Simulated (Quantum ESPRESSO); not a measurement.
# E(M) of CrTe

Wanted: E(M) for CrTe from a parallel start.

Main program and level: Quantum ESPRESSO 7.5; PBE; plane waves with GBRV 1.5 PBE potentials, no spin-orbit coupling.

Most raw output is cut from this account.

### 1. Set-up

The structure is hexagonal, space group P6_3/mmc (No. 194). The conventional cell has a = 3.990 Å, b = 3.990 Å, c = 6.220 Å, α = 90.00°, β = 90.00°, γ = 120.00°. Cr has 6 Te at 2.78 Å and 2 Cr at 3.11 Å nearest. Nearest to Te lie 6 Cr at 2.78 Å. Farther neighbours and most contacts between anions are not listed.

The lattice constants were typed from memory of published values and not checked against a source.

### 2. The free run

Contents of pw.in:

```
&CONTROL
  calculation = 'scf'
  prefix = 'pwscf'
  outdir = './tmp'
  pseudo_dir = './pseudo'
  disk_io = 'nowf'
/
&SYSTEM
  ibrav = 0
  celldm(1) = 8
  nat = 4
  ntyp = 2
  ecutwfc = 40
  ecutrho = 280
  nbnd = 31
  occupations = 'smearing'
  smearing = 'fd'
  degauss = 0.00367493
  nspin = 2
  starting_magnetization(1) = 0.2143
  starting_magnetization(2) = 0
/
&ELECTRONS
  conv_thr = 8d-09
  electron_maxstep = 150
  mixing_beta = 0.3
/
ATOMIC_SPECIES
Cr     51.9961 cr_pbe_v1.5.uspp.F.UPF
Te    127.6000 te_pbe_v1.uspp.F.UPF
CELL_PARAMETERS alat
   0.9425009046571    0.0000000000000    0.0000000000000
  -0.4712504523286    0.8162296412254    0.0000000000000
   0.0000000000000    0.0000000000000    1.4692620618965
ATOMIC_POSITIONS crystal
Cr      0.0000000000    0.0000000000    0.0000000000
Cr      0.0000000000    0.0000000000    0.5000000000
Te      0.3333333300    0.6666666700    0.2500000000
Te      0.6666666700    0.3333333300    0.7500000000
K_POINTS automatic
10 10 6 0 0 0
```

Launch:

```
$ OMP_NUM_THREADS=1 mpirun -n 4 pw.x -nk 4 -in pw.in > pw.out
```

It took 36 s on 4 MPI ranks of AMD EPYC 7B13 (Zen 3), shared host; peak memory 0.59 GiB.

Spin moment in the atom's sphere by atom:

| atom | spin moment in the atom's sphere (μB) |
| --- | --- |
| Cr1 | 3.39 |
| Cr2 | 3.39 |
| Te3 | -0.09 |
| Te4 | -0.09 |

This step gave:

```
smearing term TS       : 0.02337 eV
magnetization          : 7.221 μB
absolute magnetization : 7.69 μB
final state            : ferromagnetic
```

### 3. Moment fixed at 0 μB

The two spin channels are filled to separate Fermi energies, so that the total moment meets the target. Half of the up one less the down one is the slope dE/dM.

Edit pw.in of step 2 so:

```diff
@@ -14,3 +14,3 @@
   ecutrho = 280
-  nbnd = 31
+  nbnd = 34
   occupations = 'smearing'
@@ -19,4 +19,5 @@
   nspin = 2
-  starting_magnetization(1) = 0.2143
+  starting_magnetization(1) = 0.0107
   starting_magnetization(2) = 0
+  tot_magnetization = 0
 /
```

Run time: 35 s. Hardware: 4 MPI ranks; peak memory 0.6 GiB; 2.3 min of CPU time.

Numbers from this step:

* magnetization: 0 μB
* absolute magnetization: 0.006 μB
* half the difference of the two Fermi energies: 0.2 meV
* largest moment: 0 μB

### 4. Moment fixed at 0.886 μB

Edit pw.in of step 3 so:

```diff
@@ -19,5 +19,5 @@
   nspin = 2
-  starting_magnetization(1) = 0.0107
+  starting_magnetization(1) = 0.0316
   starting_magnetization(2) = 0
-  tot_magnetization = 0
+  tot_magnetization = 0.886
 /
```

Wall time 55 s (4 MPI ranks); peak memory 0.6 GiB.

Spin moment in the atom's sphere by atom:

| atom | spin moment in the atom's sphere (μB) |
| --- | --- |
| Cr1 | 0.464 |
| Cr2 | 0.464 |
| Te3 | -0.023 |
| Te4 | -0.023 |

Read from the output:

- magnetization: 0.886 μB
- absolute magnetization: 1.598 μB
- half the difference of the two Fermi energies: -218.8 meV

### 5. Moment fixed at 1.772 μB

Edit pw.in of step 4 so:

```diff
@@ -19,5 +19,5 @@
   nspin = 2
-  starting_magnetization(1) = 0.0316
+  starting_magnetization(1) = 0.0633
   starting_magnetization(2) = 0
-  tot_magnetization = 0.886
+  tot_magnetization = 1.772
 /
```

Wall time 56 s (4 MPI ranks); peak memory 0.6 GiB; 3.7 min of CPU time.

Read from the output:

```yaml
magnetization: 1.772 μB
absolute_magnetization: 2.282 μB
half_the_difference_of_the_two_fermi_energies: -302.6 meV
largest_moment: 0.9079 μB
```

### 6. The curve

The runs not shown differ in the target, the start and the number of states alone. The point at 7.22 μB is the free run, entered with slope zero.

Energy over the lowest against total spin moment:

| total spin moment (μB a cell) | energy over the lowest (meV a cell) |
| --- | --- |
| 0.00 | 2130 |
| 0.89 | 2010 |
| 1.77 | 1773 |
| 2.66 | 1482 |
| 3.54 | 1141 |
| 4.43 | 771 |
| 5.32 | 419 |
| 6.20 | 141 |
| 7.09 | 2.57 |
| 7.22 | 0 |
| 7.98 | 106 |
| 8.86 | 1090 |
| 9.75 | 2468 |

Table of dE/dM by total spin moment:

| total spin moment (μB a cell) | dE/dM (meV/μB) |
| --- | --- |
| 0.00 | 0.187 |
| 0.89 | -219 |
| 1.77 | -303 |
| 2.66 | -358 |
| 3.54 | -406 |
| 4.43 | -418 |
| 5.32 | -367 |
| 6.20 | -252 |
| 7.09 | -39.6 |
| 7.22 | 0 |
| 7.98 | 413 |
| 8.86 | 1405 |
| 9.75 | 1680 |

Largest site moment against total spin moment:

| total spin moment (μB a cell) | largest site moment (μB) |
| --- | --- |
| 0.00 | 1.0e-4 |
| 0.89 | 0.464 |
| 1.77 | 0.908 |
| 2.66 | 1.36 |
| 3.54 | 1.82 |
| 4.43 | 2.25 |
| 5.32 | 2.64 |
| 6.20 | 3.01 |
| 7.09 | 3.34 |
| 7.22 | 3.39 |
| 7.98 | 3.63 |
| 8.86 | 3.78 |
| 9.75 | 3.92 |

### 7. Summary of results

| Quantity | Value |
| --- | --- |
| moment of the free run | 7.22 μB a cell |
| energy at zero total moment | 2130 meV a cell over the lowest |
| ΔE/ΔM² from the lowest point to 7.98 and to 6.20 μB | 186 and 136 meV/μB² |

In words: At zero total moment the site moments vanish, so the 2130 meV a cell is the energy of forming them. The points show one minimum alone. All runs start parallel; opposed orders may lie lower.

[Logs and program files are shortened in this print: banners, set-up blocks, solver, clock and traceback lines can be left out without a mark of their own.]

[Logs are printed without paths, hosts, clocks, repeated set-up lines and the standing remarks that a program may print on its own settings, such as how far it seeks lower states.]

[Hosts, paths, dates, database ids (printed as entryN), source tags and the programs' standing remarks are cut or masked in the printed files.]

[Where a cell is said to come from a database of computed structures, the database is the Materials Project.]
